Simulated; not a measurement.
# λ, α²F and ρ(T) of Pd-Rh-Rh-Pd stack of (111) layers, part 2 of 3

Aim: how strongly do electrons couple to phonons in Pd-Rh-Rh-Pd stack of (111) layers, and what resistivity does that give?

DFT PBEsol, scalar-relativistic, plane waves, PAW; PAW set soft_1.

So far: The starting structure; Rough relaxation; Relaxing cell and atoms.

## (4) Relaxing tightly for phonons

Residual forces and stress shift phonon frequencies, so the cell is relaxed again, with tight thresholds and the mesh and smearing of this input.

input.yaml reads:

```yaml
crystal:
  lattice:
    - [2.6758355337, -2.8748e-06, 0.0]
    - [-1.3379152772, 2.3173429859, 0.0]
    - [0.0, 0.0, 36.9635839278]
  atoms:
    - { symbol: Pd, position: [0.0, 0.0, 0.1486929608] }
    - { symbol: Rh, position: [0.3333333333, 0.6666666667, 0.2094296467] }
    - { symbol: Rh, position: [0.6666666667, 0.3333333333, 0.2662220118] }
    - { symbol: Pd, position: [0.0, 0.0, 0.3269586977] }
  periodic: [true, true, false]
kpoints:
  mp_grid: { grid: [12, 12, 1] }
hamiltonian:
  xc: pbesol
  pseudopotentials: { kind: paw, paw: { folder: soft_1 }, xc_functional: pbe }
scf:
  occupations: { method: methfessel_paxton, width: 0.2 }
output:
  forces: true
  stress: true
  eigenvalues: true
relax:
  adjacent_minimum: "off"
  f_tol: 0.001
  max_steps: 60
  cell: { stress_2d_tol: 0.002 }
```

The run is started by

```console
$ dft run input.yaml --threads 4 --pin off --max-ram 12288MiB --backend cpu --events-out ev --progress --plain --runs-dir out
```

Numbers of over 12 decimals in the logs are rounded to 6 here.

The log of the run:

```text
[the first part of the log is left out]
  E_aug_tail   = 0.000575  (compensation charges beyond the density's cutoff)
  E_ewald      = 217601.620921
  E_core_change = 1.157451  (= ΣΔE_core)
  E_smearing   = -0.005155  (= −TS)
  E_closure    = -0.000000  (closes the sum)
  Σ components = -26489.609088   (vs F -26489.609088, Δ=0.00e0)
--- Forces (eV/Å), atoms counted from 1 ---
  atom   1  Pd    -0.00000000    -0.00000000     0.00010614
  atom   2  Rh     0.00000000     0.00000000    -0.00001725
[...]
0.000000      -0.000000      -0.000000
  P = ½ c Tr σ = -0.0016 N/m
--- Band table (eV; the first three rows and the last of 19) ---
[...]
--- Relaxed structure (3 steps of the walk, 3 accepted, 1 SCFs on fresh bases) ---
[...]
cell:  # Å, volume = 229.1610 Å³
    - [2.675580, -2.874525896457978e-6, 0]
    - [-1.337788, 2.317122, 0]
    - [0, 0, 36.9635839278]
  atoms:
    - { symbol: Pd, position: [0, 0, 0.148682] }
    - { symbol: Rh, position: [0.333333, 0.666667, 0.209457] }
    - { symbol: Rh, position: [0.666667, 0.333333, 0.266194] }
    - { symbol: Pd, position: [0, 0, 0.326969] }
```

Run time: 12 s. Hardware: 4 threads of Arm Neoverse V2, shared host; peak memory 0.66 GiB; 47 s of CPU time.

Little changed from the start: no atom moved by 0.005 Å and no cell edge by 0.1 %.

## (5) Phonons: q 2×2×1, k 8×8×1

Couplings are defined for a stable lattice alone, so phonons come first.

input.yaml reads:

```yaml
crystal:
  lattice:
    - [2.6755803099, -2.8745e-06, 0.0]
    - [-1.3377876656, 2.3171219555, 0.0]
    - [0.0, 0.0, 36.9635839278]
  atoms:
    - { symbol: Pd, position: [0.0, 0.0, 0.148682437] }
    - { symbol: Rh, position: [0.3333333333, 0.6666666667, 0.2094571975] }
    - { symbol: Rh, position: [0.6666666667, 0.3333333333, 0.266194461] }
    - { symbol: Pd, position: [0.0, 0.0, 0.3269692215] }
  periodic: [true, true, false]
kpoints:
  mp_grid: { grid: [8, 8, 1] }
hamiltonian:
  xc: pbesol
  pseudopotentials: { kind: paw, paw: { folder: soft_1 }, xc_functional: pbe }
scf:
  occupations: { method: methfessel_paxton, width: 0.2 }
output:
  eigenvalues: true
phonons:
  method: dfpt
  qmesh: [2, 2, 1]
  temperatures: { t_max: 1000, t_step: 50 }
  qpath:
    path:
      - [0.0, 0.0, 0.0]
      - [0.5, 0.0, 0.0]
      - [0.33333333, 0.33333333, 0.0]
      - [0.0, 0.0, 0.0]
    npoints: 10
```

The log of the run:

```text
Warning: crystal.symmetry: narrowed to the stabiliser of the run's FFT grids — unitary ops 12 → 6. A phonons.method: dfpt run fills in the rows of the dynamical matrix that it does not solve by its symmetry operations, which is exact only for operations that map its FFT grids onto themselves: filled in by any other, the frequencies could depend on the order in which like atoms are typed, or, by more than the grids' own error, on where the crystal sits among the grids' points. Excluded: 6 operations. The run can therefore solve more perturbations, solve them on more k-points, or both, and cost more. [rest of the remark cut]
[...]
Crystal: 4 atoms, lattice volume = 229.161 Å³
Basis set: ecut = 420 eV, 4569 PW (Γ), exchange–correlation on 36×36×500 points (8 copies of the dense FFT grid, shifted against one another)
Bands: 42, of which v1, the nominal top of the filled ones, is band 35 counted from 1 (34 counted from 0)
Symmetry: 12 space group operations
k-points: 10 of 64 (irreducible under 6 space group operations, time reversal used)
[...]
SCF iter   1: F=—  HF=-26498.421403 eV  |F-HF|=—  |Δ(HF+E_count)|=         —  Δρ=1.39e-1  dr2=1.84e2  ethr=3.10e-3  ⟨swp⟩=16.6  Hψ=3331  notcnv=0
[...]
SCF iter  16: F=-26489.591421 eV  HF=-26489.591421 eV  |F-HF|=2.29e-10  |Δ(HF+E_count)|=  1.09e-11  S|Δr|=    0.00e0  Δρ=1.76e-8  dr2=5.52e-13  ethr=1.00e-12  ⟨swp⟩=10.5  Hψ=2617  notcnv=0
SCF 1 converged in 16 iterations: F = -26489.591421 eV  dr2 = 5.52e-13
[...]
phonons: the bands overlap, so this run is a metal and interpolates without the dipole-dipole term. If the crystal is really an insulator or semiconductor, its LO-TO splitting is missing
NSCF: frozen V_eff on 10 k-points
[...]
DFPT response loops at q = (0, 0, 0) (fractional): preconditioner auto → none (partly filled bands, converged f_vac=0.721); β = 0.50; Broyden in place of MSR1
[...]
SCF converged after 16 iterations
Stability not checked: this state was not tested for a lower state beside it, because cold or Methfessel-Paxton smearing, or corrected tetrahedra, fill the levels in a way that the test cannot read (fill_not_monotonic; see scf.lower_state_search)
Free energy (F): -26489.591421 eV
[...]
Internal energy: -26489.605812 eV  (E = F + TS)
E sigma→0 (E₀):  -26489.595019 eV
Entropy (-TS):   0.014390 eV (3.598 meV/atom)
Fermi energy:    -5.193689 eV
[...]
--- Band table (eV; the first three rows and the last of 10) ---
  k-point 0: bands = [... 31 lower, -6.3064, -6.3064, -6.2382, -6.2382, -5.8462, -5.8462, -5.1393, -4.9590, ... 3 higher]
  k-point 1: bands = [... 31 lower, -6.8069, -6.7217, -6.6256, -6.3013, -6.1673, -5.8095, -5.1776, -4.9169, ... 3 higher]
  k-point 2: bands = [... 31 lower, -6.7740, -6.6779, -6.5400, -6.1121, -6.0505, -5.6854, -4.8506, -4.2253, ... 3 higher]
  k-point 9: bands = [... 31 lower, -6.1385, -5.8922, -5.4393, -5.0907, -4.8649, 0.3681, 0.7077, 1.1221, ... 3 higher]
--- Phonons (Γ-DFPT): 8 representative perturbations + reference (Σ response iterations 46) ---
  ASR residual: 5.541e-5 → 0.000e0 eV/Å²; symmetrization residual: 6.358e-5 eV/Å²
  The last average, over the group as it would stand without the narrowing to the FFT grids, took up to 8.609e-6 eV/Å² of the zone centre's force constants
  ASR residual per site (eV/Å²): 2.09e-5 5.54e-5 3.74e-5 2.24e-5
  Γ frequencies (cm⁻¹): 0.00 0.00 0.00 48.05 48.05 75.52 75.52 110.28 151.42 151.42 179.65 243.40
--- Phonons (arbitrary-q DFPT): 2 irreducible q on the 2×2×1 mesh ---
  q = [0.0000, 0.0000, 0.0000] (star 1, of the zone-centre solve; hermiticity 4.77e-6, symmetrization 2.39e-6, taken by the last average 6.46e-7): -0.00 0.00 0.00 48.05 48.05 75.52 75.52 110.28 151.42 151.42 179.65 243.40
  q = [0.0000, -0.5000, 0.0000] (star 3, 12 solved perturbations in 356 linear systems a pass and spin channel, the states on 34 of 64 k-point pairs; hermiticity 2.67e-6, symmetrization 1.01e-6, taken by the last average 6.59e-7): 111.90 120.52 144.01 146.38 158.25 164.93 194.72 199.09 227.04 235.59 240.95 249.19
  sum rule: each row above includes the acoustic sum rule's correction from the zone centre's row sums; it moved no ω² by more than (0.38 cm⁻¹)²
  mesh force constants: q→R imaginary residual 9.12e-18; ASR residual 5.541e-5 → 0.000e0 eV/Å²; symmetrization residual 1.243e-14 eV/Å²
  interpolated dispersion: 31 rows × 12 modes
  density of states and harmonic sums: on the 26×26×1 q-mesh, interpolated from the force constants of a 2×2×1 supercell (no non-analytic term)
  largest difference from the sums on the solved wave vectors: F 1.14e-1 eV, S 1.78e-4 and C_V 6.42e-5 eV/K
  zero-point energy: 0.123348 eV/cell   skipped modes (ω ≤ 0): 3   left out of the sums: 3.70e-4 of the cell's modes: C_V's classical limit lies that fraction below 3 k_B per atom; for a crystal, a wire or a layer, F and S can be off by more, and a phonons.interpolated_qmesh denser along its periods is the remedy for the sampling
```

It took 3.2 min on 4 threads; peak memory 1.3 GiB; 12 min of CPU time.

In the SCF lines HF is the Harris–Foulkes energy and dr2 the Hartree energy of the density residual, in eV; the loop may stop once dr2 is under the threshold and the program's other checks hold. Hψ counts applications of the Hamiltonian.

Numbers from this step:

```
zero point energy                                                              : 0.1233 eV/cell
share of imaginary modes in the plain interpolation between solved wavevectors : 0
highest frequency, solved or plainly interpolated                              : 249.2 cm⁻¹
```

Solved on the 2×2×1 mesh alone; all other wavevectors are interpolated. Phonon branches along the path, in cm⁻¹:

```tsv
point	branch 1	branch 2	branch 3	branch 4	branch 9	branch 10	branch 11	branch 12
Γ	0	0	0	48	151	151	180	243
halfway	74	99	107	111	177	179	212	233
M	112	120	144	146	227	236	241	249
halfway	118	120	157	167	224	229	236	245
K	121	123	167	167	211	232	232	232
halfway	81	109	123	130	186	193	218	230
Γ	0	0	0	48	151	151	180	243
```

Among the solved wavevectors the lowest mode, translations apart, is 48.1 cm⁻¹, so these are real on this k mesh.

## (6) Electron–phonon run: q 2×2×1, k 8×8×1, scattering 12×12×1

The cheapest meshes give a first estimate and the cost of a run.

Changes to input.yaml since step 5:

```diff
@@ -31 +31,6 @@
     npoints: 10
+  electrical_resistivity:
+    mesh: [12, 12, 1]
+    temperatures: [20.0, 50.0, 77.0, 100.0, 150.0, 200.0, 300.0, 400.0, 600.0, 800.0]
+  superconductivity: { mesh: [12, 12, 1], eliashberg_equations: false }
+  electron_occupations: "off"
```

The log of the run:

```text
[...]
Crystal: 4 atoms, lattice volume = 229.161 Å³
Basis set: ecut = 420 eV, 4569 PW (Γ), exchange–correlation on 36×36×500 points (8 copies of the dense FFT grid, shifted against one another)
Bands: 42, of which v1, the nominal top of the filled ones, is band 35 counted from 1 (34 counted from 0)
Symmetry: 12 space group operations
k-points: 10 of 64 (irreducible under 6 space group operations, time reversal used)
[...]
SCF iter   1: F=—  HF=-26498.421403 eV  |F-HF|=—  |Δ(HF+E_count)|=         —  Δρ=1.39e-1  dr2=1.84e2  ethr=3.10e-3  ⟨swp⟩=16.6  Hψ=3331  notcnv=0
[...]
SCF iter  16: F=-26489.591421 eV  HF=-26489.591421 eV  |F-HF|=2.29e-10  |Δ(HF+E_count)|=  1.09e-11  S|Δr|=    0.00e0  Δρ=1.76e-8  dr2=5.52e-13  ethr=1.00e-12  ⟨swp⟩=10.5  Hψ=2617  notcnv=0
SCF 1 converged in 16 iterations: F = -26489.591421 eV  dr2 = 5.52e-13
[...]
k-points: 10 of 64
SCF iter   1: F=—  HF=-26498.421403 eV  |F-HF|=—  |Δ(HF+E_count)|=         —  Δρ=1.39e-1  dr2=1.84e2  ethr=3.10e-3  ⟨swp⟩=16.6  Hψ=3331  notcnv=0
[...]
SCF iter  16: F=-26489.591421 eV  HF=-26489.591421 eV  |F-HF|=2.58e-10  |Δ(HF+E_count)|=  1.20e-10  S|Δr|=    0.00e0  Δρ=1.68e-8  dr2=4.55e-13  ethr=1.00e-12  ⟨swp⟩=3.9  Hψ=1014  notcnv=0
SCF 2 converged in 16 iterations: F = -26489.591421 eV  dr2 = 4.55e-13
[...]
SCF converged after 16 iterations
[...]
Free energy (F): -26489.591421 eV
[...]
Internal energy: -26489.605812 eV  (E = F + TS)
E sigma→0 (E₀):  -26489.595019 eV
Entropy (-TS):   0.014390 eV (3.598 meV/atom)
Fermi energy:    -5.193689 eV
[...]
--- Band table (eV; the first three rows and the last of 10) ---
  k-point 0: bands = [... 31 lower, -6.3064, -6.3064, -6.2382, -6.2382, -5.8462, -5.8462, -5.1393, -4.9590, ... 3 higher]
  k-point 1: bands = [... 31 lower, -6.8069, -6.7217, -6.6256, -6.3013, -6.1673, -5.8095, -5.1776, -4.9169, ... 3 higher]
  k-point 2: bands = [... 31 lower, -6.7740, -6.6779, -6.5400, -6.1121, -6.0505, -5.6854, -4.8506, -4.2253, ... 3 higher]
  k-point 9: bands = [... 31 lower, -6.1385, -5.8922, -5.4393, -5.0907, -4.8649, 0.3681, 0.7077, 1.1221, ... 3 higher]
[...]
ASR residual: 2.577e-5 → 0.000e0 eV/Å²; symmetrization residual: 1.247e-6 eV/Å²
[...]
ASR residual per site (eV/Å²): 2.51e-5 1.02e-5 8.65e-6 2.58e-5
[...]
--- Phonons (arbitrary-q DFPT): 2 irreducible q on the 2×2×1 mesh ---
[...]
interpolated dispersion: 31 rows × 12 modes
[...]
--- Electrical resistivity: potentials and phonons of a 2×2×1 supercell ---
  scattering by harmonic phonons alone, with no dipole-dipole term; scattering by other electrons, impurities, surfaces and spin disorder is left out, and so is spin–orbit coupling
  the resistivity is that of a variational response, whose dependence on the energy is improved iteratively
  tensors lie in the sheet's plane, the Hall coefficient along its normal; that, the resistivity and the plasma energy are of the whole cell, vacuum included; the cell is 36.964 Å high
  at the Fermi level of each mesh (of a tensor half of its trace):
           mesh   spin    states/(eV spin)  plasma energy (eV)         λ      λ_tr    ħω_log (meV)
        12×12×1                     2.5787              3.8455    0.2622    0.3554          18.182
          6×6×1                     2.3394              4.0657    0.2876    0.4084          19.840
          3×3×1                     3.0553              6.7524    0.5979    0.7215          20.663
  resistivity on the deck's mesh, µΩ·cm:
     T (K)       trace/2  mesh converged            xx            yy            zz    lowest order   relaxation time
     20.00     1.7758e-2              no     1.7758e-2     1.7758e-2      0.0000e0       3.9694e-2         2.7617e-2
     50.00     7.7374e-1              no     7.7374e-1     7.7374e-1      0.0000e0        1.1733e0         8.1820e-1
     77.00      2.8371e0              no      2.8371e0      2.8371e0      0.0000e0        3.6253e0          2.7919e0
    100.00      5.2038e0              no      5.2038e0      5.2038e0      0.0000e0        6.1496e0          4.9893e0
    150.00      1.0722e1              no      1.0722e1      1.0722e1      0.0000e0        1.1896e1          1.0085e1
    200.00      1.6173e1              no      1.6173e1      1.6173e1      0.0000e0        1.7681e1          1.5141e1
    300.00      2.7057e1             yes      2.7057e1      2.7057e1      0.0000e0        2.9518e1          2.5280e1
    400.00      3.8298e1              no      3.8298e1      3.8298e1      0.0000e0        4.1917e1          3.5780e1
    600.00      6.1805e1              no      6.1805e1      6.1805e1      0.0000e0        6.7902e1          5.7792e1
    800.00      8.5435e1              no      8.5435e1      8.5435e1      0.0000e0        9.3883e1          7.9917e1
  sheet resistance at 20 K: 0.04804 Ω
  mean free path at 20 K (of a tensor half of its trace): 14164 nm by what each carries, 9232 by the Fermi surface alone
  Hall coefficient in a weak field at 20 K (along the normal): 2.798e-12 m³/C (how far it moves between the two finest meshes is not known); by each state's relaxation time: 2.900e-10 m³/C; by a constant relaxation time: (none: it, or that of a finer mesh, parts from a neighbouring mesh's by over half of the finer one's)
  sheet resistance at 50 K: 2.093 Ω
[...]
sheet resistance at 77 K: 7.676 Ω
[...]
sheet resistance at 100 K: 14.08 Ω
[...]
sheet resistance at 150 K: 29.01 Ω
[...]
sheet resistance at 200 K: 43.75 Ω
[...]
sheet resistance at 300 K: 73.20 Ω
[...]
sheet resistance at 400 K: 103.6 Ω
[...]
sheet resistance at 600 K: 167.2 Ω
[...]
sheet resistance at 800 K: 231.1 Ω
[...]
the resistivity times a path that all electrons share, by the Fermi surface of the deck's mesh alone (half of the trace): 1.639e-15 Ω·m²
  not converged in the mesh (λ; λ_tr; the resistivity at 20 K by 40.81 %; the resistivity at 50 K by 16.19 %; the resistivity at 77 K by 9.82 %; the resistivity at 100 K by 6.66 %; the resistivity at 150 K by 3.65 %; the resistivity at 200 K by 2.51 %; the resistivity at 400 K by 2.45 %; the resistivity at 600 K by 3.34 %; the resistivity at 800 K by 3.50 %): between neighbouring meshes, the two finest first, λ moves [...]
  vibrations of 4 cells: unjudged by the run; compare a larger repeat
  the changes of the potential over all sites missed a rigid shift's by 0.18 % (the site terms' by 0.01 %)
  between the force constants' wavevectors the phonons are obtained by Fourier interpolation alone: phonons.electron_occupations is off
--- Superconductivity: potentials and phonons of a 2×2×1 supercell ---
  pairing by harmonic phonons, in the closed forms alone; spin fluctuations are left out, and so is spin–orbit coupling
           mesh         λ    ħω_log (meV)  μ* declared at (meV)
        12×12×1    0.2622          18.182               20.541
          6×6×1    0.2876          19.840               21.822
          3×3×1    0.5979          20.663               22.444
  λ by the species' shares of the modes' patterns: Pd 0.1351, Rh 0.1272
  transition temperature on the deck's mesh (K), isotropic and anisotropic, restricted to the Fermi surface (FSR) and over the full bandwidth (FBW), and the last with the density of states resolved in a narrower window:
        μ*   McMillan   Allen–Dynes      iso. FSR      iso. FBW    aniso. FSR    aniso. FBW  narrow window
      0.08      0.075         0.076             -             -             -             -              -
      0.10      0.022         0.022             -             -             -             -              -
      0.12      0.004         0.004             -             -             -             -              -
      0.13      0.001         0.001             -             -             -             -              -
      0.14      0.000         0.000             -             -             -             -              -
      0.16      0.000         0.000             -             -             -             -              -
      0.20      0.000         0.000             -             -             -             -              -
  not judged without the Eliashberg equations: between neighbouring meshes, the two finest first, λ moves by 9.66 % and 107.92 %
  vibrations of 4 cells: unjudged by the run; compare a larger repeat
[...]
```

Wall time 3.6 min (4 threads); peak memory 2 GiB.

Numbers from this step:

| Property | Result |
| --- | --- |
| cell height | 36.96 Å |
| sheet resistance 300K | 73.2 Ω/square, mean in the plane |
| resistivity at 300 K | 27.06 μΩ cm, mean of the axes, of the whole cell with its vacuum |
| coupling constant λ | 0.2622 |
| density of states at the Fermi level | 2.579 states/eV a spin and cell |
| log mean phonon energy ħω_log | 18.18 meV |
| transport coupling constant λ_tr | 0.3554, 0.3554, 0 (xx, yy, zz) |
| Drude plasma energy | 3.845, 3.845, 0 eV (xx, yy, zz), of the whole cell with its vacuum |
| second-moment phonon energy ħω₂ | 20.54 meV |

Some points of the scattering mesh along the symmetry lines, up to three branches each (those of largest λ), at most 39 rows; the frequencies are those of the scattering step, which can differ from the solved and plainly interpolated ones; single rows converge slowly. Mode couplings:

```tsv
q1	q2	q3	branch	ħω (meV)	λ_q	half width (meV)
0.1667	0	0	4	11.82	0.0434	0.0491
0.1667	0	0	7	15.08	0.0502	0.0925
0.1667	0	0	8	17.28	0.0379	0.0917
0.4167	0	0	1	13.28	0.0275	0.0393
0.4167	0	0	6	20.24	0.023	0.0765
0.4167	0	0	7	24.32	0.0228	0.109
0.4167	0.1667	0	3	19.46	0.047	0.144
0.4167	0.1667	0	4	20.65	0.0373	0.129
0.4167	0.1667	0	6	21.79	0.0482	0.186
0.1667	0.1667	0	3	15.26	0.0229	0.0432
0.1667	0.1667	0	4	16.07	0.0212	0.0444
0.1667	0.1667	0	5	17.22	0.0233	0.056
```

By its own test the run is not converged in the mesh. λ = 0.262 and 73.2 Ω per square at 300 K. By the run's own test λ moves by 10 % between its two finest scattering meshes.

(Part 2 of 3 ends here.)

[Logs are printed without paths, hosts, clocks, repeated set-up lines and the standing remarks that a program may print on its own settings, such as how far it seeks lower states.]

[Hosts, paths, dates, database ids (printed as entryN), source tags and the programs' standing remarks are cut or masked in the printed files.]
